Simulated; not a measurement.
# Simulated STM of Pt(111)-(2x2)-S, hcp site, part 2 of 3

What would an STM show on Pt(111)-(2x2)-S, hcp site at several biases?

Plane-wave DFT, PBE, built-in PAW (the session's first sound run).

So far, work function, upper face (eV): step 2 (relaxing the slab) 4.99.

## (3) Images and spectra

This step: plane-wave DFT, PBE, built-in PAW; Tersoff-Hamann images.

In the Tersoff-Hamann model the current follows the density of the states between the Fermi level and the bias, at the tip's place. That density is a faint tail, so the mesh is dense, empty bands are added and converged tightly, and narrow windows give the spectrum.

input.yaml reads:

```yaml
crystal:
  lattice:
    - [5.5437171645, 0.0, 0.0]
    - [2.7718585823, 4.8009998959, 0.0]
    - [0.0, 0.0, 25.6549427156]
  atoms:
    - { symbol: Pt, position: [0.0, 0.0, 0.3313201707] }
    - { symbol: Pt, position: [0.0, 0.5, 0.3313201707] }
    - { symbol: Pt, position: [0.5, 0.0, 0.3313201707] }
    - { symbol: Pt, position: [0.5, 0.5, 0.3313201707] }
    - { symbol: Pt, position: [0.1666666667, 0.1666666667, 0.4195375984] }
    - { symbol: Pt, position: [0.1666666667, 0.6666666667, 0.4195375984] }
    - { symbol: Pt, position: [0.6666666667, 0.1666666667, 0.4195375984] }
    - { symbol: Pt, position: [0.6666666667, 0.6666666667, 0.4195375984] }
    - { symbol: Pt, position: [0.3333333333, 0.3333333333, 0.5089392465] }
    - { symbol: Pt, position: [0.3362870194, 0.8318564903, 0.5104331353] }
    - { symbol: Pt, position: [0.8318564903, 0.3362870194, 0.5104331353] }
    - { symbol: Pt, position: [0.8318564903, 0.8318564903, 0.5104331353] }
    - { symbol: Pt, position: [0.0, 0.0, 0.5988514357] }
    - { symbol: Pt, position: [-0.0070612246, 0.5035306123, 0.6037900401] }
    - { symbol: Pt, position: [0.5035306123, -0.0070612246, 0.6037900401] }
    - { symbol: Pt, position: [0.5035306123, 0.5035306123, 0.6037900401] }
    - { symbol: S, position: [0.3333333333, 0.3333333333, 0.6655586489] }
kpoints:
  mp_grid: { grid: [12, 12, 1] }
hamiltonian:
  xc: pbe
scf:
  occupations: { method: fermi_dirac, width: 0.05 }
  convergence: { dr2_threshold: 1.0e-09 }
  n_extra_bands: 33
efield:
  axis: 3
  dipole_correction: true
  ramp_position: 0.97
  ramp_width: 0.06
output:
  band_densities:
    - { e_range: [-0.2, 0] }
    - { e_range: [-0.7, 0] }
    - { e_range: [-1.5, 0] }
    - { e_range: [0, 0.2] }
    - { e_range: [0, 0.7] }
    - { e_range: [0, 1.5] }
    - { e_range: [-2.0, -1.8] }
    - { e_range: [-1.8, -1.6] }
    - { e_range: [-1.6, -1.4] }
    - { e_range: [-1.4, -1.2] }
    - { e_range: [-1.2, -1.0] }
    - { e_range: [-1.0, -0.8] }
    - { e_range: [-0.8, -0.6] }
    - { e_range: [-0.6, -0.4] }
    - { e_range: [-0.4, -0.2] }
    - { e_range: [0.2, 0.4] }
    - { e_range: [0.4, 0.6] }
    - { e_range: [0.6, 0.8] }
    - { e_range: [0.8, 1.0] }
    - { e_range: [1.0, 1.2] }
    - { e_range: [1.2, 1.4] }
    - { e_range: [1.4, 1.6] }
    - { e_range: [1.6, 1.8] }
    - { e_range: [1.8, 2.0] }
  band_residual_tolerance: 0.0001
  dos: { projected: true, e_range: [-5, 4] }
  write_potential: true
  write_density: true
  volumetric_format: npy
```

Run with:

```bash
> dft run input.yaml --threads 4 --pin off --max-ram 12288MiB --backend cpu --events-out ev --progress --plain --runs-dir out
```

Numbers of over 12 decimals in the logs are rounded to 6 here.

What it wrote:

```text
[...]
Crystal: 17 atoms, lattice volume = 682.816 Å³
Basis set: ecut = 420 eV, 13321 PW (Γ)
Bands: 180, of which v1, the nominal top of the filled ones, is band 147 counted from 1 (146 counted from 0)
Symmetry: 6 space group operations
[...]
k-points: 19 of 144 (time reversal used)
[...]
SCF iter   1: F=—  HF=-201267.359992 eV  |F-HF|=—  |Δ(HF+E_count)|=         —  Δρ=9.23e-3  dr2=8.36e0  ethr=1.77e-3  p=0.027 e·Å  D=7.11e-3 V/Å  ΔV_dip=-0.18 eV  dr2_dipole=3.72e0  V_vac-E_F(+/−)=5.02/5.20 eV  ⟨swp⟩=7.6  Hψ=14461  notcnv=0  defer=249
[...]
SCF iter  15: F=-201267.252988 eV  HF=-201267.252988 eV  |F-HF|=1.16e-10  |Δ(HF+E_count)|=   1.60e-9  Δρ=9.45e-8  dr2=1.51e-10  ethr=1.00e-12  p=0.106 e·Å  D=2.80e-2 V/Å  ΔV_dip=-0.72 eV  dr2_dipole=2.33e-14  V_vac-E_F(+/−)=4.97/5.69 eV  ⟨swp⟩=18.6  Hψ=12810  notcnv=0
SCF 1 converged in 15 iterations: F = -201267.252988 eV  dr2 = 1.51e-10
[...]
WARN: The output density's exchange-correlation potential varies sharply where the density is thin. Do not read a vacuum level from v_tot or v_xc, or from such a field of the output density. On a cell that repeats whose density bears no net charge and no dipole along the vacuum's axis use v_es (v_loc + v_h of the components); under efield.dipole_correction with no amplitude use v_es + v_field, which holds any externa [...]
SCF converged after 15 iterations
Free energy (F): -201267.252988 eV
[...]
Internal energy: -201267.026506 eV  (E = F + TS)
E sigma→0 (E₀):  -201267.139747 eV
Entropy (-TS):   -0.226482 eV (-13.322 meV/atom)
Fermi energy:    5.139672 eV
Dipole field:    D = 0.027990 V/Å  (p = 0.105619 e·Å, saw-weighted, corrected)
Work function:   Φ+ = 4.9709 eV   Φ− = 5.6890 eV
[...]
--- Band table (eV; the first three rows and the last of 19) ---
  k-point 0: bands = [... 143 lower, 5.3590, 5.4920, 5.5250, 5.5250, 5.5717, 5.5717, 5.7172, 5.7391, ... 29 higher]
  k-point 1: bands = [... 143 lower, 5.3570, 5.3625, 5.4201, 5.4522, 5.4983, 5.4998, 5.6205, 5.6608, ... 29 higher]
  k-point 2: bands = [... 143 lower, 5.0819, 5.1646, 5.2294, 5.2694, 5.3340, 5.3810, 5.4560, 5.5298, ... 29 higher]
  k-point 18: bands = [... 143 lower, 4.7143, 4.7188, 4.7322, 4.7459, 4.7966, 4.8085, 4.8586, 4.9202, ... 29 higher]
--- Band densities, each state counted as filled ---
  window                                       electrons  max residual (eV)  cut levels
  e_range: [-0.2, 0]                            6.638889             4.2e-6           0
  e_range: [-0.7, 0]                           18.944444             4.2e-6           0
  e_range: [-1.5, 0]                           37.736111             4.2e-6           0
  e_range: [0, 0.2]                             4.972222             1.0e-5           0
  e_range: [0, 0.7]                            11.527778             4.7e-5           0
  e_range: [0, 1.5]                            15.861111             4.7e-5           0
  e_range: [-2, -1.8]                           3.833333             2.1e-6           0
  e_range: [-1.8, -1.6]                         3.972222             1.9e-6           0
  e_range: [-1.6, -1.4]                         5.402778             1.9e-6           0
  e_range: [-1.4, -1.2]                         5.722222             2.0e-6           0
  e_range: [-1.2, -1]                           4.819444             2.0e-6           0
  e_range: [-1, -0.8]                           4.000000             2.1e-6           0
  e_range: [-0.8, -0.6]                         4.208333             2.1e-6           0
  e_range: [-0.6, -0.4]                         5.347222             1.9e-6           0
  e_range: [-0.4, -0.2]                         4.361111             2.2e-6           0
  e_range: [0.2, 0.4]                           3.402778             1.3e-5           0
  e_range: [0.4, 0.6]                           2.305556             4.7e-5           0
  e_range: [0.6, 0.8]                           1.722222             3.4e-5           0
  e_range: [0.8, 1]                             0.611111             2.1e-5           0
  e_range: [1, 1.2]                             1.138889             1.0e-5           0
  e_range: [1.2, 1.4]                           0.833333             8.6e-6           0
  e_range: [1.4, 1.6]                           1.458333             1.0e-5           0
  e_range: [1.6, 1.8]                           0.847222             1.5e-5           0
  e_range: [1.8, 2]                             1.000000             2.2e-5           0
```

Wall time 1.9 min (4 threads of Arm Neoverse V2, shared host); peak memory 3.9 GiB.

The column dr2 measures how far the density is from self-consistency, as an energy; F and HF (Harris–Foulkes) agree once it is small.

This step gave:

* energy at zero smearing: -201267.1397 eV
* work function, upper face: 4.971 eV
* work function, lower face: 5.689 eV
* dipole along the normal: 0.1056 e·Å
* decay constant at -0.2 V: 1.348 Å⁻¹
* decay constant at -0.7 V: 1.345 Å⁻¹
* decay constant at -1.5 V: 1.381 Å⁻¹
* decay constant at +0.2 V: 1.264 Å⁻¹
* decay constant at +0.7 V: 1.231 Å⁻¹
* decay constant at +1.5 V: 1.182 Å⁻¹
* step between the vacuum levels: -0.7181 eV

Tip height over the top atom over a1 and a2. Constant current at the density 2.020e-04 e/Å^3, sample bias +1.5 V.

Values in Å, 12 rows by 16 columns, each cell a mean:
```
1.76 1.77 1.79 1.85 1.98 2.10 2.21 2.29 2.33 2.33 2.29 2.21 2.08 1.95 1.84 1.78
1.94 1.96 1.95 1.92 1.90 1.89 1.92 1.96 2.00 2.02 2.00 1.96 1.90 1.87 1.87 1.90
2.18 2.23 2.24 2.21 2.13 2.03 1.91 1.81 1.74 1.72 1.72 1.72 1.76 1.84 1.96 2.08
2.40 2.49 2.53 2.53 2.47 2.38 2.25 2.08 1.85 1.68 1.59 1.59 1.69 1.87 2.07 2.25
2.52 2.63 2.69 2.71 2.70 2.64 2.54 2.40 2.17 1.94 1.73 1.62 1.69 1.89 2.13 2.34
2.58 2.70 2.78 2.83 2.84 2.81 2.75 2.64 2.47 2.26 2.01 1.78 1.72 1.88 2.13 2.37
2.56 2.71 2.82 2.89 2.92 2.92 2.89 2.82 2.69 2.53 2.32 2.06 1.83 1.86 2.07 2.32
2.47 2.65 2.78 2.87 2.94 2.95 2.94 2.90 2.80 2.67 2.50 2.28 2.00 1.87 1.97 2.20
2.32 2.53 2.69 2.81 2.90 2.93 2.94 2.92 2.85 2.75 2.61 2.43 2.16 1.94 1.88 2.04
2.06 2.30 2.50 2.65 2.78 2.84 2.87 2.88 2.84 2.76 2.65 2.50 2.26 2.02 1.85 1.85
1.84 2.03 2.24 2.43 2.59 2.69 2.75 2.77 2.75 2.70 2.61 2.48 2.28 2.06 1.86 1.77
1.73 1.80 1.95 2.13 2.33 2.46 2.54 2.59 2.60 2.57 2.51 2.40 2.22 2.04 1.86 1.75
```
Columns: a1 from 0 to 0.95; rows upwards: a2 from 0 to 0.95.

Tip height over the top atom over a1 and a2. Constant current at the density 5.536e-06 e/Å^3, sample bias +1.5 V.

Ten even steps from '_' (3.60 Å) to '@' (4.32 Å):
```
______....::--====++++++++====--::....__
______......::::------==------::::......
............::::::::::::::::::::::::....
::------::::::::..................::::::
--========----::::....________....::::--
==++++++++++====--::..__________..::--==
++************++==--::..________..::--==
****##########****++--::..______..::--++
**####%%%%%%%%####**++==::..____..::==++
**##%%%%@@@@@@%%%%##**++--::......::--++
**##%%%%@@@@@@@@%%%%##**++--::....::--++
**##%%%%@@@@@@@@@@%%%%##**==--::..::--==
++**##%%@@@@@@@@@@@@%%##**++==::::::::==
==**##%%@@@@@@@@@@@@@@%%##**==--::::::--
--++**##%%@@@@@@@@@@@@%%##**++--::....::
::==++**##%%@@@@@@@@@@%%##**++==::......
..--==++**##%%%%%%%%%%%%##**++==--......
__..--==++**####%%%%%%####**++==--..____
____..--==++****########****++==--..____
______..::--==++**********++==--::..____
```
Columns: a1 from 0 to 0.95; rows upwards: a2 from 0 to 0.95.

Tip height over the top atom over a1 and a2. Constant current at the density 2.159e-07 e/Å^3, sample bias -0.2 V.

Ten even steps from '_' (3.68 Å) to '@' (4.28 Å):
```
....::::::::----============----::::::::
::::::::::::::::::----------::::::::::::
::::::::::::::::..::::::::::::..::::::::
----------::::::..................::::::
--========----::....____________....::--
==++++++++++==--::::..__________..::::--
++++********++++==--::..________..::--==
++****######****++==--::..______..::--==
++**##%%%%%%%%##**++==--::..____..::--==
++**##%%%%@@%%%%##**++==--::..__..::--==
++**##%%@@@@@@@@%%##**++==--::....::--==
++**##%%@@@@@@@@@@%%##**++==::......::==
++**##%%@@@@@@@@@@@@%%##**++--::::::::--
==++**%%%%@@@@@@@@@@%%%%**++==--::::::--
--++**##%%@@@@@@@@@@@@%%##**++--::::::::
--==++**##%%%%@@@@@@%%%%##**++==--::::::
::--==++**##%%%%%%%%%%%%##**++==--::::::
::::--==++****##########****++==--::::::
..::::--==++++************++++==--::::..
....::::----==++++++++++++++==----::::..
```
Columns: a1 from 0 to 0.95; rows upwards: a2 from 0 to 0.95.

Tip height over the top atom over a1 and a2. Constant current at the density 3.867e-05 e/Å^3, sample bias -0.7 V.

Values in Å, 12 rows by 16 columns, each cell a mean:
```
2.13 2.13 2.11 2.10 2.10 2.13 2.18 2.23 2.27 2.26 2.23 2.18 2.11 2.09 2.09 2.11
2.15 2.17 2.16 2.12 2.05 2.00 1.97 1.97 1.98 1.99 1.98 1.96 1.95 1.98 2.03 2.10
2.23 2.28 2.29 2.26 2.18 2.08 1.96 1.86 1.80 1.78 1.78 1.78 1.82 1.90 2.01 2.13
2.37 2.46 2.50 2.50 2.45 2.35 2.21 2.05 1.87 1.76 1.71 1.70 1.77 1.88 2.05 2.21
2.47 2.59 2.66 2.69 2.67 2.60 2.49 2.34 2.12 1.93 1.79 1.72 1.76 1.89 2.08 2.28
2.52 2.66 2.76 2.81 2.82 2.79 2.72 2.60 2.40 2.20 1.98 1.83 1.79 1.89 2.08 2.30
2.51 2.67 2.79 2.88 2.92 2.91 2.87 2.79 2.65 2.47 2.26 2.04 1.88 1.90 2.05 2.26
2.43 2.61 2.76 2.86 2.93 2.95 2.94 2.89 2.78 2.64 2.46 2.25 2.04 1.96 2.02 2.19
2.31 2.50 2.66 2.79 2.89 2.93 2.94 2.91 2.84 2.73 2.58 2.40 2.19 2.06 2.04 2.12
2.19 2.33 2.48 2.63 2.75 2.83 2.86 2.86 2.82 2.74 2.62 2.48 2.30 2.17 2.10 2.10
2.14 2.20 2.30 2.43 2.56 2.65 2.71 2.74 2.72 2.67 2.58 2.46 2.31 2.20 2.14 2.12
2.13 2.14 2.16 2.22 2.33 2.42 2.50 2.54 2.55 2.52 2.46 2.37 2.26 2.18 2.14 2.13
```
Columns: a1 from 0 to 0.95; rows upwards: a2 from 0 to 0.95.

Density over a1 and a2. Constant height 4 Å over the top atom, sample bias +0.7 V.

Ten even steps from '0' (1.05 × 1e-6 e/Å³) to '9' (4.82 × 1e-6 e/Å³):
```
00111122223322221111
11111111112221111111
11111111111111111111
12221111100000001111
22222221100000000112
33333332110000000112
34455443211000000112
34566654322100000122
45677776543210000123
45678887654321000123
45678998765421100112
35678999876532111112
34678999987643211112
34578999998754321112
23467899998764321111
12356788888765321111
12235677777765322111
11223456666654322111
01122344555544322110
00111233344433321110
```
Columns: a1 from 0 to 0.95; rows upwards: a2 from 0 to 0.95.

The local density of states 4 A over the top atom by energy, zero at the Fermi level; values in e/(Å³ eV):

```tsv
energy (eV)	mean over the cell	over S (atom 17)	over Pt (atom 13)
-1.90	7.0e-7	2.0e-6	3.1e-7
-1.70	4.4e-7	1.4e-6	1.3e-7
-1.50	6.9e-7	1.8e-6	2.4e-7
-1.30	9.2e-7	3.1e-6	2.7e-7
-1.10	7.4e-7	2.4e-6	2.3e-7
-0.90	1.0e-6	3.1e-6	2.9e-7
-0.70	6.3e-7	1.6e-6	4.5e-7
-0.50	1.3e-6	3.9e-6	6.9e-7
-0.30	5.2e-7	1.3e-6	2.8e-7
-0.10	1.1e-6	2.5e-6	6.5e-7
0.10	2.3e-6	4.6e-6	1.5e-6
0.30	3.2e-6	5.9e-6	2.3e-6
0.50	3.7e-6	7.2e-6	1.8e-6
0.70	4.8e-6	1.3e-5	1.8e-6
0.90	1.1e-6	2.4e-6	5.5e-7
1.10	3.6e-6	8.9e-6	1.6e-6
1.30	2.8e-6	5.8e-6	9.8e-7
1.50	1.1e-5	2.9e-5	2.9e-6
1.70	5.1e-6	8.5e-6	3.2e-6
1.90	5.7e-6	1.2e-5	2.9e-6
```

States from 0 to 0.7 eV. The planar mean of the window's density by height over the top atom:

```tsv
height over the top atom (Å)	planar mean of the window's density (e/Å³)
1.50	0.00138
1.75	7.2e-4
2.00	3.7e-4
2.25	2.0e-4
2.50	1.0e-4
2.75	5.4e-5
3.00	2.9e-5
3.25	1.5e-5
3.50	8.2e-6
3.75	4.4e-6
4.00	2.4e-6
4.25	1.3e-6
4.50	7.0e-7
4.75	3.8e-7
5.00	2.1e-7
5.25	1.2e-7
5.50	6.4e-8
5.75	3.5e-8
6.00	2.0e-8
6.25	1.1e-8
6.50	6.2e-9
6.75	3.5e-9
7.00	2.0e-9
```

Projected DOS per atom over height of the atomic layer and energy from the Fermi level. Layers: Pt4 Pt4 Pt4 Pt4 S from below.

Ten even steps from '_' (0.15 states/eV) to '@' (2.35 states/eV), each cell a mean:
```
__________
__________
__________
__________
__________
__________
__________
________..
......::--
**%%**==::
%%##**==__
**==++==__
##==++**__
**==++**__
**--++++..
**====##..
%%++++**..
@@######__
####**##__
==**##**..
--==++==::
====++**--
```
Columns: height of the atomic layer (Å) from 8.5 to 17.1 (not evenly spaced); rows upwards: energy from the Fermi level (eV) from -4.97 to 3.92.

Band density in the ca plane at fractional y = 0.333, with atoms of Pt and S within 0.2 Å of it.

Ten steps, logarithmic in the rise over the least value, from '0' (0.00 Å⁻³) to '9' (0.21 Å⁻³), each cell a mean:
```
44321234432578864223432100000000000000000000
22110112214799986212211000000000000000000000
11100011114799996301111000000000000000000000
33210233323688875212321100000000000000000000
55431456542367653124542100000000000000000000
66642577642123321135653111000000000000000000
66642577642123321136653222100000000000000000
55531355532467653124432233210000000000000000
33310123324788875212212344321000000000000000
11110011115899997300112213421000000000000000
22210122225899986301112334421000000000000000
44321345433578764123322344320000000000000000
66532576642245432135542233210000000000000000
67642687642122211136653111100000000000000000
66532466642245532135653110000000000000000000
```
Columns run along c (16.0 Å, from fractional 0.32 to 0.95 of the cell), rows up along a (5.5 Å). Atoms in or near the plane, at fractional coordinates: Pt at (0.51, 0.33), Pt at (0.51, 0.83), S at (0.67, 0.33).

Band density in the ca plane at fractional y = 0.333, with atoms of Pt and S within 0.2 Å of it.

Ten steps, logarithmic in the rise over the least value, from '0' (0.00 Å⁻³) to '9' (0.48 Å⁻³), each cell a mean:
```
44421345432578875224432110000000000000000000
22210122214799986312221100000000000000000000
22110112114799996311111100000000000000000000
33321234323688885213322100000000000000000000
56532466642467753235543110000000000000000000
77642677752134331246664211000000000000000000
77642577752234331246763222110000000000000000
56532456542467753135542344321000000000000000
33321233324799985223322444421000000000000000
22210111115899996311112314431000000000000000
22211122214899986212212334431000000000000000
45421355533688874224432344321000000000000000
66642577642355542145653233210000000000000000
77642687752123321246764211100000000000000000
67642577652245542235653210000000000000000000
```
Columns run along c (16.0 Å, from fractional 0.32 to 0.95 of the cell), rows up along a (5.5 Å). Atoms in or near the plane, at fractional coordinates: Pt at (0.51, 0.33), Pt at (0.51, 0.83), S at (0.67, 0.33).

Band density in the ca plane at fractional y = 0.333, with atoms of Pt and S within 0.2 Å of it.

Ten steps, logarithmic in the rise over the least value, from '0' (0.00 Å⁻³) to '9' (0.79 Å⁻³), each cell a mean:
```
55532355433688875234443210000000000000000000
33321233224799996322322110000000000000000000
32211122214799996312222110000000000000000000
44422344323799985323333210000000000000000000
66543466643577764245554311000000000000000000
77653577753244432356765321100000000000000000
77653577753244432356764332210000000000000000
66542466543577763245553344321000000000000000
44421244324799985223323445532000000000000000
33211122114899986211112315542000000000000000
33321233224799985212223435542000000000000000
55432455533688874234433445431000000000000000
77643577653456642256654333311000000000000000
87753578753233331357764322100000000000000000
77643567653356553256665321000000000000000000
```
Columns run along c (16.0 Å, from fractional 0.32 to 0.95 of the cell), rows up along a (5.5 Å). Atoms in or near the plane, at fractional coordinates: Pt at (0.51, 0.33), Pt at (0.51, 0.83), S at (0.67, 0.33).

By hand: a state at energy E under a flat barrier decays with κ = 0.512 √(barrier in eV) Å⁻¹. For the window at +0.2 V the mean barrier is 4.97 − (+0.10) = 4.87 eV, so κ = 1.13 Å⁻¹ for states at the zone centre; the fit gives 1.26 Å⁻¹. It is larger, as for states with momentum along the surface, which decay faster.

Over the biases and setpoints the corrugation runs from 0.61 to 1.4 Å.

(Part 2 of 3 ends here.)

[Logs are printed without paths, hosts, clocks, repeated set-up lines and the standing remarks that a program may print on its own settings, such as how far it seeks lower states.]

[Hosts, paths, dates, database ids (printed as entryN), source tags and the programs' standing remarks are cut or masked in the printed files.]
